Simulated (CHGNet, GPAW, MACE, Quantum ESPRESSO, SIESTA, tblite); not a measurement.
# Predicting plane-wave site energies from SIESTA DZP, PBE: Si in place of C in Nb(100)/C(110) interface (68 atoms)

The cell holds 68 atoms: 20 Nb and 48 C. Cell: a = 7.134 Å, b = 7.567 Å, c = 22.999 Å, α = 90.0°, β = 90.0°, γ = 90.0°. Bcc Nb(100), 4 repeat layers, 5 surface cells, strained -3.32 and +2.54 %; diamond-structure C(110), 4 layers, 6 cells, -0.00 and -0.00 %; outer planes 2.25 Å apart, 12 Å of vacuum above; not relaxed, displaced by a Gaussian of 0.02 Å. Then the atoms were relaxed with MACE MP-0b3 medium in the fixed cell. Regions: Nb, 20 atoms (20 Nb); C, 48 atoms (48 C). Vacuum lies along c.

Calculated with Quantum ESPRESSO 7.5: PBE; plane waves, SSSP efficiency, 45/360 Ry; k-points Γ. The cheaper level is PBE; DZP orbitals, shift 0.01 Ry, mesh 300 Ry; k-points Γ. Each row is one cell with Si in place of C, relaxed with MACE MP-0b3 medium; both levels solve the same cells, and energies are counted from site C51 at each level.

| energy from SIESTA DZP, PBE (eV) | energy from plane waves (eV) | site |
| --- | --- | --- |
| 0.000 | 0 | C51 |
| 0.177 | -0.08685 | C31 |
| 0.691 | 0.5088 | C34 |
| 0.747 | ? | ? |
| 0.843 | 0.7241 | C45 |

**Question.** Fit a straight line to the rows given and interpolate to the withheld row.

**Working.**

Take u as the energy from SIESTA DZP, PBE and v as that from plane waves.

```
  u (eV)      v (eV)
       0           0
0.176728  -0.0868520
0.690627    0.508800
0.842626    0.724054
```

With n = 4: mean u = 0.427495, mean v = 0.286500, Σ(u − ū)² = 0.48721, Σ(u − ū)(v − v̄) = 0.45624. Slope b = 0.45624 / 0.48721 = 0.93643; intercept a = v̄ − b ū = -0.11382.

At the withheld site u = 0.7468, and v = a + b u.

Prediction at 0.747: 0.5855 eV. The run gave 0.5404 eV, so the fit is high by 0.045 eV (8.4 % of the value).

The slope of 0.94 says that SIESTA DZP, PBE spreads the sites about as widely as plane waves do. Taken as it stands, without the line, its value misses the withheld site by 0.21 eV. Among the rows given, the largest miss of the fit is at 0.177, by 0.14 eV (17 % of the range of the table).

Limits: Few sites, one cell. The geometries are those of MACE MP-0b3 medium, not of DFT.

Wall times in the study that this comes from, which may hold more runs than are used here (68 atoms), on shared hosts:

| program | run | level | formula | k-mesh | basis | hardware | runs | wall time |
| --- | --- | --- | --- | --- | --- | --- | --- | --- |
| Quantum ESPRESSO's pw.x | SCF | PBE | Nb5C12 | 1×1×1 | – | 4 MPI ranks of Arm Neoverse V1 | 1 | 3.4 min |
| Quantum ESPRESSO's pw.x | SCF | PBE | Nb20SiC47 | 1×1×1 | – | 4 MPI ranks of Arm Neoverse V1 | 5 | 3.5 to 3.8 min each |

[Logs are printed without paths, hosts, clocks, repeated set-up lines and the standing remarks that a program may print on its own settings, such as how far it seeks lower states.]

[Hosts, paths, dates, database ids (printed as entryN), source tags and the programs' standing remarks are cut or masked in the printed files.]
